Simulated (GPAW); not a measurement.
## H2 in line between two Mo chains: converging a transmission

Aim: the cheapest settings that leave the conductance of H2 in line between two Mo chains unchanged.

Calculated with GPAW 26.7.0; GPAW LCAO, PAW setups; Landauer transmission from Green's functions with principal layers (ASE), zero bias.

Report form: the programs' logs are mostly left out.

## Step 1: The starting structure

The cell holds 16 atoms: 14 Mo and 2 H. Its edges and angles: a = 9.000 Å, b = 9.000 Å, c = 32.863 Å, α = 90.0°, β = 90.0°, γ = 90.0°. Regions: left lead, 7 atoms (7 Mo); channel, 2 atoms (2 H); right lead, 7 atoms (7 Mo). Vacuum lies along a and b. The structure is stacked along c, and the current runs across the ab planes.

## Step 2: The reference run

All settings start at ordinary values; they are then varied in turn, with meshes following the cell where its length changes.

Contents of run.py:

```python
import json
import numpy as np
from ase import Atoms
from ase.transport.calculators import TransportCalculator
from gpaw import GPAW, FermiDirac
from gpaw.lcao.tools import get_lcao_hamiltonian
from scipy.linalg import eigh

# The junction with lead layers at both ends, along the third cell vector
device = Atoms(
    ['Mo', 'Mo', 'Mo', 'Mo', 'Mo', 'Mo', 'Mo', 'H', 'H', 'Mo', 'Mo', 'Mo', 'Mo', 'Mo', 'Mo', 'Mo'],
    positions=[
        [4.50000, 4.50000, 1.12500],
        [4.50000, 4.50000, 3.37500],
        [4.50000, 4.50000, 5.62500],
        [4.50000, 4.50000, 7.87500],
        [4.50000, 4.50000, 10.12500],
        [4.50000, 4.50000, 12.37500],
        [4.50000, 4.50000, 14.62500],
        [4.50000, 4.50000, 16.00640],
        [4.50000, 4.50000, 16.85640],
        [4.50000, 4.50000, 18.23780],
        [4.50000, 4.50000, 20.48780],
        [4.50000, 4.50000, 22.73780],
        [4.50000, 4.50000, 24.98780],
        [4.50000, 4.50000, 27.23780],
        [4.50000, 4.50000, 29.48780],
        [4.50000, 4.50000, 31.73780]],
    cell=[[9.0, 0.0, 0.0], [0.0, 9.0, 0.0], [0.0, 0.0, 32.8628]],
    pbc=True)

# One principal layer of the lead: the first 5 atoms of the device
lead = Atoms(
    ['Mo', 'Mo', 'Mo', 'Mo', 'Mo'],
    positions=[
        [4.50000, 4.50000, 1.12500],
        [4.50000, 4.50000, 3.37500],
        [4.50000, 4.50000, 5.62500],
        [4.50000, 4.50000, 7.87500],
        [4.50000, 4.50000, 10.12500]],
    cell=[[9.0, 0.0, 0.0], [0.0, 9.0, 0.0], [0.0, 0.0, 11.25]],
    pbc=True)

settings = dict(mode='lcao', basis='dzp', xc='PBE', h=0.2,
                occupations=FermiDirac(0.1), maxiter=250,
                mixer=dict(beta=0.1, nmaxold=8, weight=100.0),
                convergence=dict(density=0.0001))
energies = np.arange(-2, 2 + 1e-9, 0.05)
eta = 0.0001
n1, n2 = 1, 1
# k and -k transmit alike, so half of the mesh across the current serves
mesh = [(i, j) for i in range(n1) for j in range(n2) if (i, j) <= (-i % n1, -j % n2)]
weights = np.array([1 if (i, j) == (-i % n1, -j % n2) else 2 for i, j in mesh]) / (n1 * n2)

# [... helper functions left out ...]
fermi_lead = ground_state(lead, (1, 1, 10), 'lead.txt')
fermi_device = ground_state(device, (1, 1, 3), 'device.txt')
# [... loop over the mesh left out, but for ...]
        # Shift the lead onto the potential of the device's first layer
        shift = ((H[:, 0, 0] - H0[:, 0, 0]) / S0[0, 0]).real.mean()
# [...]
kT = 8.617333e-5 * 200
bias = [0.1, 0.2, 0.5, 1.0, 1.5, 2.0]
# [... integrals and printing left out ...]
```

The run is started by

```console
$ OMP_NUM_THREADS=1 OPENBLAS_NUM_THREADS=2 python run.py
```

Wall time 7.3 min (2 threads of Intel Xeon Platinum 8259CL at 2.50GHz (Skylake/Cascade Lake), shared host); peak memory 1.4 GiB.

This step gave:

```
conductance                                    : 1.754 G₀
largest coupling past the next principal layer : 2.80e-5 eV
largest misfit of the first principal layer    : 0.1385 eV
shift that aligns the lead                     : -0.008000 eV
basis functions of the junction                : 416
basis functions of a principal layer           : 145
transmission at the Fermi level (one spin)     : 1.754
```

One spin. Transmission, zone mean against energy, zero at the Fermi level:

energy (eV), transmission, zone mean and a bar from the least value:
```
   -2.000       1.14 #
   -1.800       1.16 #
   -1.600       1.17 #
   -1.500       1.46 ######
   -1.400       1.21 ##
   -1.200       1.26 ###
   -1.000       1.32 ###
   -0.800       1.39 #####
   -0.600       1.50 ######
   -0.400       1.61 ########
   -0.200       1.70 #########
    0.000       1.75 ##########
    0.200       1.78 ##########
    0.400       1.78 ##########
    0.600       1.77 ##########
    0.800       1.78 ##########
    1.000       1.81 ###########
    1.200       1.87 ############
    1.400       1.96 #############
    1.600       2.12 ################
    1.800       2.47 #####################
    1.950       3.06 ##############################
    2.000       1.09
```

Not self-consistent under bias; the bias window is split evenly. Table of current through one cell, from the zero-bias transmission by bias:

```csv
bias (V),"current through one cell, from the zero-bias transmission (μA)"
0.100,13.6
0.200,27.2
0.500,67.6
1.000,133
1.500,196
2.000,258
```

Couplings past the next layer reach 2.8e-5 eV, small enough to drop; the matrix elements of the cell's first layer differ from the bulk lead's by up to 0.14 eV. That layer keeps its own values in the calculation, and only beyond it is the lead taken as perfect. The Fermi levels of lead and junction count from different zeros of potential, one for each periodic cell; with both set to zero, the small remaining shift is what aligns them. By hand: G = 1.754 × 77.48 μS = 136 μS, a resistance of 7.36 kΩ; at 0.1 V a linear junction would pass 13.6 μA, and the integral over the bias window gives 13.6 μA.

## Step 3: Width of the vacuum box

The images of the wire across the vacuum must not overlap or polarise each other.

The cell differs from the one that the last finished run ended in (a 9.000 → 5.000 Å, b 9.000 → 5.000 Å).

Changes to run.py since step 2:

```diff
@@ -12,19 +12,19 @@
     positions=[
-        [4.50000, 4.50000, 1.12500],
-        [4.50000, 4.50000, 3.37500],
-        [4.50000, 4.50000, 5.62500],
-        [4.50000, 4.50000, 7.87500],
-        [4.50000, 4.50000, 10.12500],
-        [4.50000, 4.50000, 12.37500],
-        [4.50000, 4.50000, 14.62500],
-        [4.50000, 4.50000, 16.00640],
-        [4.50000, 4.50000, 16.85640],
-        [4.50000, 4.50000, 18.23780],
-        [4.50000, 4.50000, 20.48780],
-        [4.50000, 4.50000, 22.73780],
-        [4.50000, 4.50000, 24.98780],
-        [4.50000, 4.50000, 27.23780],
-        [4.50000, 4.50000, 29.48780],
-        [4.50000, 4.50000, 31.73780]],
-    cell=[[9.0, 0.0, 0.0], [0.0, 9.0, 0.0], [0.0, 0.0, 32.8628]],
+        [2.50000, 2.50000, 1.12500],
+        [2.50000, 2.50000, 3.37500],
+        [2.50000, 2.50000, 5.62500],
+        [2.50000, 2.50000, 7.87500],
+        [2.50000, 2.50000, 10.12500],
+        [2.50000, 2.50000, 12.37500],
+        [2.50000, 2.50000, 14.62500],
+        [2.50000, 2.50000, 16.00640],
+        [2.50000, 2.50000, 16.85640],
+        [2.50000, 2.50000, 18.23780],
+        [2.50000, 2.50000, 20.48780],
+        [2.50000, 2.50000, 22.73780],
+        [2.50000, 2.50000, 24.98780],
+        [2.50000, 2.50000, 27.23780],
+        [2.50000, 2.50000, 29.48780],
+        [2.50000, 2.50000, 31.73780]],
+    cell=[[5.0, 0.0, 0.0], [0.0, 5.0, 0.0], [0.0, 0.0, 32.8628]],
     pbc=True)
@@ -35,8 +35,8 @@
     positions=[
-        [4.50000, 4.50000, 1.12500],
-        [4.50000, 4.50000, 3.37500],
-        [4.50000, 4.50000, 5.62500],
-        [4.50000, 4.50000, 7.87500],
-        [4.50000, 4.50000, 10.12500]],
-    cell=[[9.0, 0.0, 0.0], [0.0, 9.0, 0.0], [0.0, 0.0, 11.25]],
+        [2.50000, 2.50000, 1.12500],
+        [2.50000, 2.50000, 3.37500],
+        [2.50000, 2.50000, 5.62500],
+        [2.50000, 2.50000, 7.87500],
+        [2.50000, 2.50000, 10.12500]],
+    cell=[[5.0, 0.0, 0.0], [0.0, 5.0, 0.0], [0.0, 0.0, 11.25]],
     pbc=True)
```

The job ended after 15 min (2 threads; peak memory 1.1 GiB).

This step gave:

- conductance: 1.739 G₀
- largest coupling past the next principal layer: 2.81e-5 eV
- largest misfit of the first principal layer: 0.1530 eV
- shift that aligns the lead: 0.01933 eV
- transmission at the Fermi level (one spin): 1.740

One spin. Table of transmission, zone mean by energy, zero at the Fermi level:

| energy (eV) | transmission, zone mean |
| --- | --- |
| -2.00 | 1.10 |
| -1.90 | 1.12 |
| -1.80 | 1.14 |
| -1.70 | 1.18 |
| -1.55 | 1.22 |
| -1.45 | 1.24 |
| -1.35 | 1.25 |
| -1.25 | 1.27 |
| -1.15 | 1.28 |
| -1.05 | 1.31 |
| -0.90 | 1.36 |
| -0.80 | 1.41 |
| -0.70 | 1.46 |
| -0.60 | 1.51 |
| -0.50 | 1.57 |
| -0.40 | 1.62 |
| -0.25 | 1.68 |
| -0.15 | 1.72 |
| -0.05 | 1.74 |
| 0.00 | 1.74 |
| 0.05 | 1.74 |
| 0.10 | 1.74 |
| 0.15 | 1.74 |
| 0.25 | 1.73 |
| 0.40 | 1.70 |
| 0.50 | 1.68 |
| 0.60 | 1.65 |
| 0.70 | 1.63 |
| 0.80 | 1.61 |
| 0.90 | 1.59 |
| 1.05 | 1.58 |
| 1.15 | 1.57 |
| 1.25 | 1.56 |
| 1.35 | 1.56 |
| 1.45 | 1.56 |
| 1.55 | 1.57 |
| 1.70 | 1.58 |
| 1.80 | 1.59 |
| 1.90 | 1.61 |
| 2.00 | 1.59 |

Not self-consistent under bias; the bias window is split evenly. Current through one cell, from the zero-bias transmission against bias:

```csv
bias (V),"current through one cell, from the zero-bias transmission (μA)"
0.100,13.5
0.200,26.9
0.500,66.9
1.000,132
1.500,192
2.000,250
```

The conductance, 1.74 G₀, lies 0.8 % below that of the base run.

## Step 4: Varying the width of the vacuum box, box 6 × 6 Å

The cell differs from the one that the last finished run ended in (a 5.000 → 6.000 Å, b 5.000 → 6.000 Å).

Changes to run.py since step 3:

```diff
@@ -12,19 +12,19 @@
     positions=[
-        [2.50000, 2.50000, 1.12500],
-        [2.50000, 2.50000, 3.37500],
-        [2.50000, 2.50000, 5.62500],
-        [2.50000, 2.50000, 7.87500],
-        [2.50000, 2.50000, 10.12500],
-        [2.50000, 2.50000, 12.37500],
-        [2.50000, 2.50000, 14.62500],
-        [2.50000, 2.50000, 16.00640],
-        [2.50000, 2.50000, 16.85640],
-        [2.50000, 2.50000, 18.23780],
-        [2.50000, 2.50000, 20.48780],
-        [2.50000, 2.50000, 22.73780],
-        [2.50000, 2.50000, 24.98780],
-        [2.50000, 2.50000, 27.23780],
-        [2.50000, 2.50000, 29.48780],
-        [2.50000, 2.50000, 31.73780]],
-    cell=[[5.0, 0.0, 0.0], [0.0, 5.0, 0.0], [0.0, 0.0, 32.8628]],
+        [3.00000, 3.00000, 1.12500],
+        [3.00000, 3.00000, 3.37500],
+        [3.00000, 3.00000, 5.62500],
+        [3.00000, 3.00000, 7.87500],
+        [3.00000, 3.00000, 10.12500],
+        [3.00000, 3.00000, 12.37500],
+        [3.00000, 3.00000, 14.62500],
+        [3.00000, 3.00000, 16.00640],
+        [3.00000, 3.00000, 16.85640],
+        [3.00000, 3.00000, 18.23780],
+        [3.00000, 3.00000, 20.48780],
+        [3.00000, 3.00000, 22.73780],
+        [3.00000, 3.00000, 24.98780],
+        [3.00000, 3.00000, 27.23780],
+        [3.00000, 3.00000, 29.48780],
+        [3.00000, 3.00000, 31.73780]],
+    cell=[[6.0, 0.0, 0.0], [0.0, 6.0, 0.0], [0.0, 0.0, 32.8628]],
     pbc=True)
@@ -35,8 +35,8 @@
     positions=[
-        [2.50000, 2.50000, 1.12500],
-        [2.50000, 2.50000, 3.37500],
-        [2.50000, 2.50000, 5.62500],
-        [2.50000, 2.50000, 7.87500],
-        [2.50000, 2.50000, 10.12500]],
-    cell=[[5.0, 0.0, 0.0], [0.0, 5.0, 0.0], [0.0, 0.0, 11.25]],
+        [3.00000, 3.00000, 1.12500],
+        [3.00000, 3.00000, 3.37500],
+        [3.00000, 3.00000, 5.62500],
+        [3.00000, 3.00000, 7.87500],
+        [3.00000, 3.00000, 10.12500]],
+    cell=[[6.0, 0.0, 0.0], [0.0, 6.0, 0.0], [0.0, 0.0, 11.25]],
     pbc=True)
```

Wall time 11 min (2 threads); peak memory 1.1 GiB.

This step gave:

* conductance: 1.772 G₀
* largest coupling past the next principal layer: 2.80e-5 eV
* largest misfit of the first principal layer: 0.1459 eV
* shift that aligns the lead: -0.001493 eV
* transmission at the Fermi level (one spin): 1.773

One spin. The transmission, zone mean by energy, zero at the Fermi level:

```csv
energy (eV),"transmission, zone mean"
-2.00,1.13
-1.85,1.14
-1.70,1.15
-1.60,1.17
-1.45,1.21
-1.30,1.26
-1.15,1.30
-1.05,1.32
-0.90,1.37
-0.75,1.43
-0.60,1.52
-0.50,1.58
-0.35,1.66
-0.20,1.73
-0.05,1.77
0.00,1.77
0.05,1.78
0.15,1.78
0.20,1.78
0.35,1.76
0.50,1.74
0.60,1.72
0.75,1.70
0.90,1.70
1.05,1.71
1.15,1.72
1.30,1.74
1.45,1.77
1.60,1.80
1.70,1.82
1.85,1.85
2.00,1.89
```

Not self-consistent under bias; the bias window is split evenly. Current through one cell, from the zero-bias transmission against bias:

```csv
bias (V),"current through one cell, from the zero-bias transmission (μA)"
0.100,13.7
0.200,27.4
0.500,68.3
1.000,134
1.500,197
2.000,256
```

The conductance, 1.77 G₀, lies 1.0 % above that of the base run.

## Step 5: Varying the width of the vacuum box, box 7.5 × 7.5 Å

The cell differs from the one that the last finished run ended in (a 6.000 → 7.500 Å, b 6.000 → 7.500 Å).

Changes to run.py since step 4:

```diff
@@ -12,19 +12,19 @@
     positions=[
-        [3.00000, 3.00000, 1.12500],
-        [3.00000, 3.00000, 3.37500],
-        [3.00000, 3.00000, 5.62500],
-        [3.00000, 3.00000, 7.87500],
-        [3.00000, 3.00000, 10.12500],
-        [3.00000, 3.00000, 12.37500],
-        [3.00000, 3.00000, 14.62500],
-        [3.00000, 3.00000, 16.00640],
-        [3.00000, 3.00000, 16.85640],
-        [3.00000, 3.00000, 18.23780],
-        [3.00000, 3.00000, 20.48780],
-        [3.00000, 3.00000, 22.73780],
-        [3.00000, 3.00000, 24.98780],
-        [3.00000, 3.00000, 27.23780],
-        [3.00000, 3.00000, 29.48780],
-        [3.00000, 3.00000, 31.73780]],
-    cell=[[6.0, 0.0, 0.0], [0.0, 6.0, 0.0], [0.0, 0.0, 32.8628]],
+        [3.75000, 3.75000, 1.12500],
+        [3.75000, 3.75000, 3.37500],
+        [3.75000, 3.75000, 5.62500],
+        [3.75000, 3.75000, 7.87500],
+        [3.75000, 3.75000, 10.12500],
+        [3.75000, 3.75000, 12.37500],
+        [3.75000, 3.75000, 14.62500],
+        [3.75000, 3.75000, 16.00640],
+        [3.75000, 3.75000, 16.85640],
+        [3.75000, 3.75000, 18.23780],
+        [3.75000, 3.75000, 20.48780],
+        [3.75000, 3.75000, 22.73780],
+        [3.75000, 3.75000, 24.98780],
+        [3.75000, 3.75000, 27.23780],
+        [3.75000, 3.75000, 29.48780],
+        [3.75000, 3.75000, 31.73780]],
+    cell=[[7.5, 0.0, 0.0], [0.0, 7.5, 0.0], [0.0, 0.0, 32.8628]],
     pbc=True)
@@ -35,8 +35,8 @@
     positions=[
-        [3.00000, 3.00000, 1.12500],
-        [3.00000, 3.00000, 3.37500],
-        [3.00000, 3.00000, 5.62500],
-        [3.00000, 3.00000, 7.87500],
-        [3.00000, 3.00000, 10.12500]],
-    cell=[[6.0, 0.0, 0.0], [0.0, 6.0, 0.0], [0.0, 0.0, 11.25]],
+        [3.75000, 3.75000, 1.12500],
+        [3.75000, 3.75000, 3.37500],
+        [3.75000, 3.75000, 5.62500],
+        [3.75000, 3.75000, 7.87500],
+        [3.75000, 3.75000, 10.12500]],
+    cell=[[7.5, 0.0, 0.0], [0.0, 7.5, 0.0], [0.0, 0.0, 11.25]],
     pbc=True)
```

It took 8.9 min on 2 threads; peak memory 1.2 GiB.

The conductance, 1.76 G₀, lies 0.5 % above that of the base run.

## Step 6: Width of the vacuum box, box 11 × 11 Å

The cell differs from the one that the last finished run ended in (a 7.500 → 11.000 Å, b 7.500 → 11.000 Å).

Changes to run.py since step 5:

```diff
@@ -12,19 +12,19 @@
     positions=[
-        [3.75000, 3.75000, 1.12500],
-        [3.75000, 3.75000, 3.37500],
-        [3.75000, 3.75000, 5.62500],
-        [3.75000, 3.75000, 7.87500],
-        [3.75000, 3.75000, 10.12500],
-        [3.75000, 3.75000, 12.37500],
-        [3.75000, 3.75000, 14.62500],
-        [3.75000, 3.75000, 16.00640],
-        [3.75000, 3.75000, 16.85640],
-        [3.75000, 3.75000, 18.23780],
-        [3.75000, 3.75000, 20.48780],
-        [3.75000, 3.75000, 22.73780],
-        [3.75000, 3.75000, 24.98780],
-        [3.75000, 3.75000, 27.23780],
-        [3.75000, 3.75000, 29.48780],
-        [3.75000, 3.75000, 31.73780]],
-    cell=[[7.5, 0.0, 0.0], [0.0, 7.5, 0.0], [0.0, 0.0, 32.8628]],
+        [5.50000, 5.50000, 1.12500],
+        [5.50000, 5.50000, 3.37500],
+        [5.50000, 5.50000, 5.62500],
+        [5.50000, 5.50000, 7.87500],
+        [5.50000, 5.50000, 10.12500],
+        [5.50000, 5.50000, 12.37500],
+        [5.50000, 5.50000, 14.62500],
+        [5.50000, 5.50000, 16.00640],
+        [5.50000, 5.50000, 16.85640],
+        [5.50000, 5.50000, 18.23780],
+        [5.50000, 5.50000, 20.48780],
+        [5.50000, 5.50000, 22.73780],
+        [5.50000, 5.50000, 24.98780],
+        [5.50000, 5.50000, 27.23780],
+        [5.50000, 5.50000, 29.48780],
+        [5.50000, 5.50000, 31.73780]],
+    cell=[[11.0, 0.0, 0.0], [0.0, 11.0, 0.0], [0.0, 0.0, 32.8628]],
     pbc=True)
@@ -35,8 +35,8 @@
     positions=[
-        [3.75000, 3.75000, 1.12500],
-        [3.75000, 3.75000, 3.37500],
-        [3.75000, 3.75000, 5.62500],
-        [3.75000, 3.75000, 7.87500],
-        [3.75000, 3.75000, 10.12500]],
-    cell=[[7.5, 0.0, 0.0], [0.0, 7.5, 0.0], [0.0, 0.0, 11.25]],
+        [5.50000, 5.50000, 1.12500],
+        [5.50000, 5.50000, 3.37500],
+        [5.50000, 5.50000, 5.62500],
+        [5.50000, 5.50000, 7.87500],
+        [5.50000, 5.50000, 10.12500]],
+    cell=[[11.0, 0.0, 0.0], [0.0, 11.0, 0.0], [0.0, 0.0, 11.25]],
     pbc=True)
```

Elapsed: 6.9 min, on 2 threads; peak memory 1.8 GiB.

One spin. Table of transmission, zone mean by energy, zero at the Fermi level:

| energy (eV) | transmission, zone mean |
| --- | --- |
| -2.000 | 1.14 |
| -1.800 | 1.16 |
| -1.600 | 1.17 |
| -1.500 | 1.86 |
| -1.400 | 1.21 |
| -1.200 | 1.26 |
| -1.000 | 1.32 |
| -0.800 | 1.39 |
| -0.600 | 1.49 |
| -0.400 | 1.60 |
| -0.200 | 1.70 |
| 0.000 | 1.75 |
| 0.200 | 1.77 |
| 0.400 | 1.77 |
| 0.600 | 1.77 |
| 0.800 | 1.77 |
| 1.000 | 1.81 |
| 1.200 | 1.87 |
| 1.400 | 1.97 |
| 1.600 | 2.13 |
| 1.800 | 2.64 |
| 1.850 | 2.98 |
| 2.000 | 1.09 |

The conductance, 1.75 G₀, lies 0.4 % below that of the base run.

## Step 7: Width of the vacuum box, box 13 × 13 Å

The cell differs from the one that the last finished run ended in (a 11.000 → 13.000 Å, b 11.000 → 13.000 Å).

Changes to run.py since step 6:

```diff
@@ -12,19 +12,19 @@
     positions=[
-        [5.50000, 5.50000, 1.12500],
-        [5.50000, 5.50000, 3.37500],
-        [5.50000, 5.50000, 5.62500],
-        [5.50000, 5.50000, 7.87500],
-        [5.50000, 5.50000, 10.12500],
-        [5.50000, 5.50000, 12.37500],
-        [5.50000, 5.50000, 14.62500],
-        [5.50000, 5.50000, 16.00640],
-        [5.50000, 5.50000, 16.85640],
-        [5.50000, 5.50000, 18.23780],
-        [5.50000, 5.50000, 20.48780],
-        [5.50000, 5.50000, 22.73780],
-        [5.50000, 5.50000, 24.98780],
-        [5.50000, 5.50000, 27.23780],
-        [5.50000, 5.50000, 29.48780],
-        [5.50000, 5.50000, 31.73780]],
-    cell=[[11.0, 0.0, 0.0], [0.0, 11.0, 0.0], [0.0, 0.0, 32.8628]],
+        [6.50000, 6.50000, 1.12500],
+        [6.50000, 6.50000, 3.37500],
+        [6.50000, 6.50000, 5.62500],
+        [6.50000, 6.50000, 7.87500],
+        [6.50000, 6.50000, 10.12500],
+        [6.50000, 6.50000, 12.37500],
+        [6.50000, 6.50000, 14.62500],
+        [6.50000, 6.50000, 16.00640],
+        [6.50000, 6.50000, 16.85640],
+        [6.50000, 6.50000, 18.23780],
+        [6.50000, 6.50000, 20.48780],
+        [6.50000, 6.50000, 22.73780],
+        [6.50000, 6.50000, 24.98780],
+        [6.50000, 6.50000, 27.23780],
+        [6.50000, 6.50000, 29.48780],
+        [6.50000, 6.50000, 31.73780]],
+    cell=[[13.0, 0.0, 0.0], [0.0, 13.0, 0.0], [0.0, 0.0, 32.8628]],
     pbc=True)
@@ -35,8 +35,8 @@
     positions=[
-        [5.50000, 5.50000, 1.12500],
-        [5.50000, 5.50000, 3.37500],
-        [5.50000, 5.50000, 5.62500],
-        [5.50000, 5.50000, 7.87500],
-        [5.50000, 5.50000, 10.12500]],
-    cell=[[11.0, 0.0, 0.0], [0.0, 11.0, 0.0], [0.0, 0.0, 11.25]],
+        [6.50000, 6.50000, 1.12500],
+        [6.50000, 6.50000, 3.37500],
+        [6.50000, 6.50000, 5.62500],
+        [6.50000, 6.50000, 7.87500],
+        [6.50000, 6.50000, 10.12500]],
+    cell=[[13.0, 0.0, 0.0], [0.0, 13.0, 0.0], [0.0, 0.0, 11.25]],
     pbc=True)
```

Elapsed: 8.7 min, on 2 threads; peak memory 2.1 GiB.

One spin. Transmission, zone mean against energy, zero at the Fermi level:

```csv
energy (eV),"transmission, zone mean"
-2.000,1.14
-1.800,1.16
-1.600,1.17
-1.500,1.92
-1.400,1.21
-1.200,1.26
-1.000,1.32
-0.800,1.38
-0.600,1.49
-0.400,1.60
-0.200,1.69
0.000,1.75
0.200,1.77
0.400,1.77
0.600,1.76
0.800,1.77
1.000,1.81
1.200,1.87
1.400,1.96
1.600,2.13
1.800,2.59
1.850,2.95
2.000,1.09
```

The conductance, 1.75 G₀, lies 0.5 % below that of the base run.

[end of part 1 of 3]

[Logs are printed without paths, hosts, clocks, repeated set-up lines and the standing remarks that a program may print on its own settings, such as how far it seeks lower states.]

[Hosts, paths, dates, database ids (printed as entryN), source tags and the programs' standing remarks are cut or masked in the printed files.]
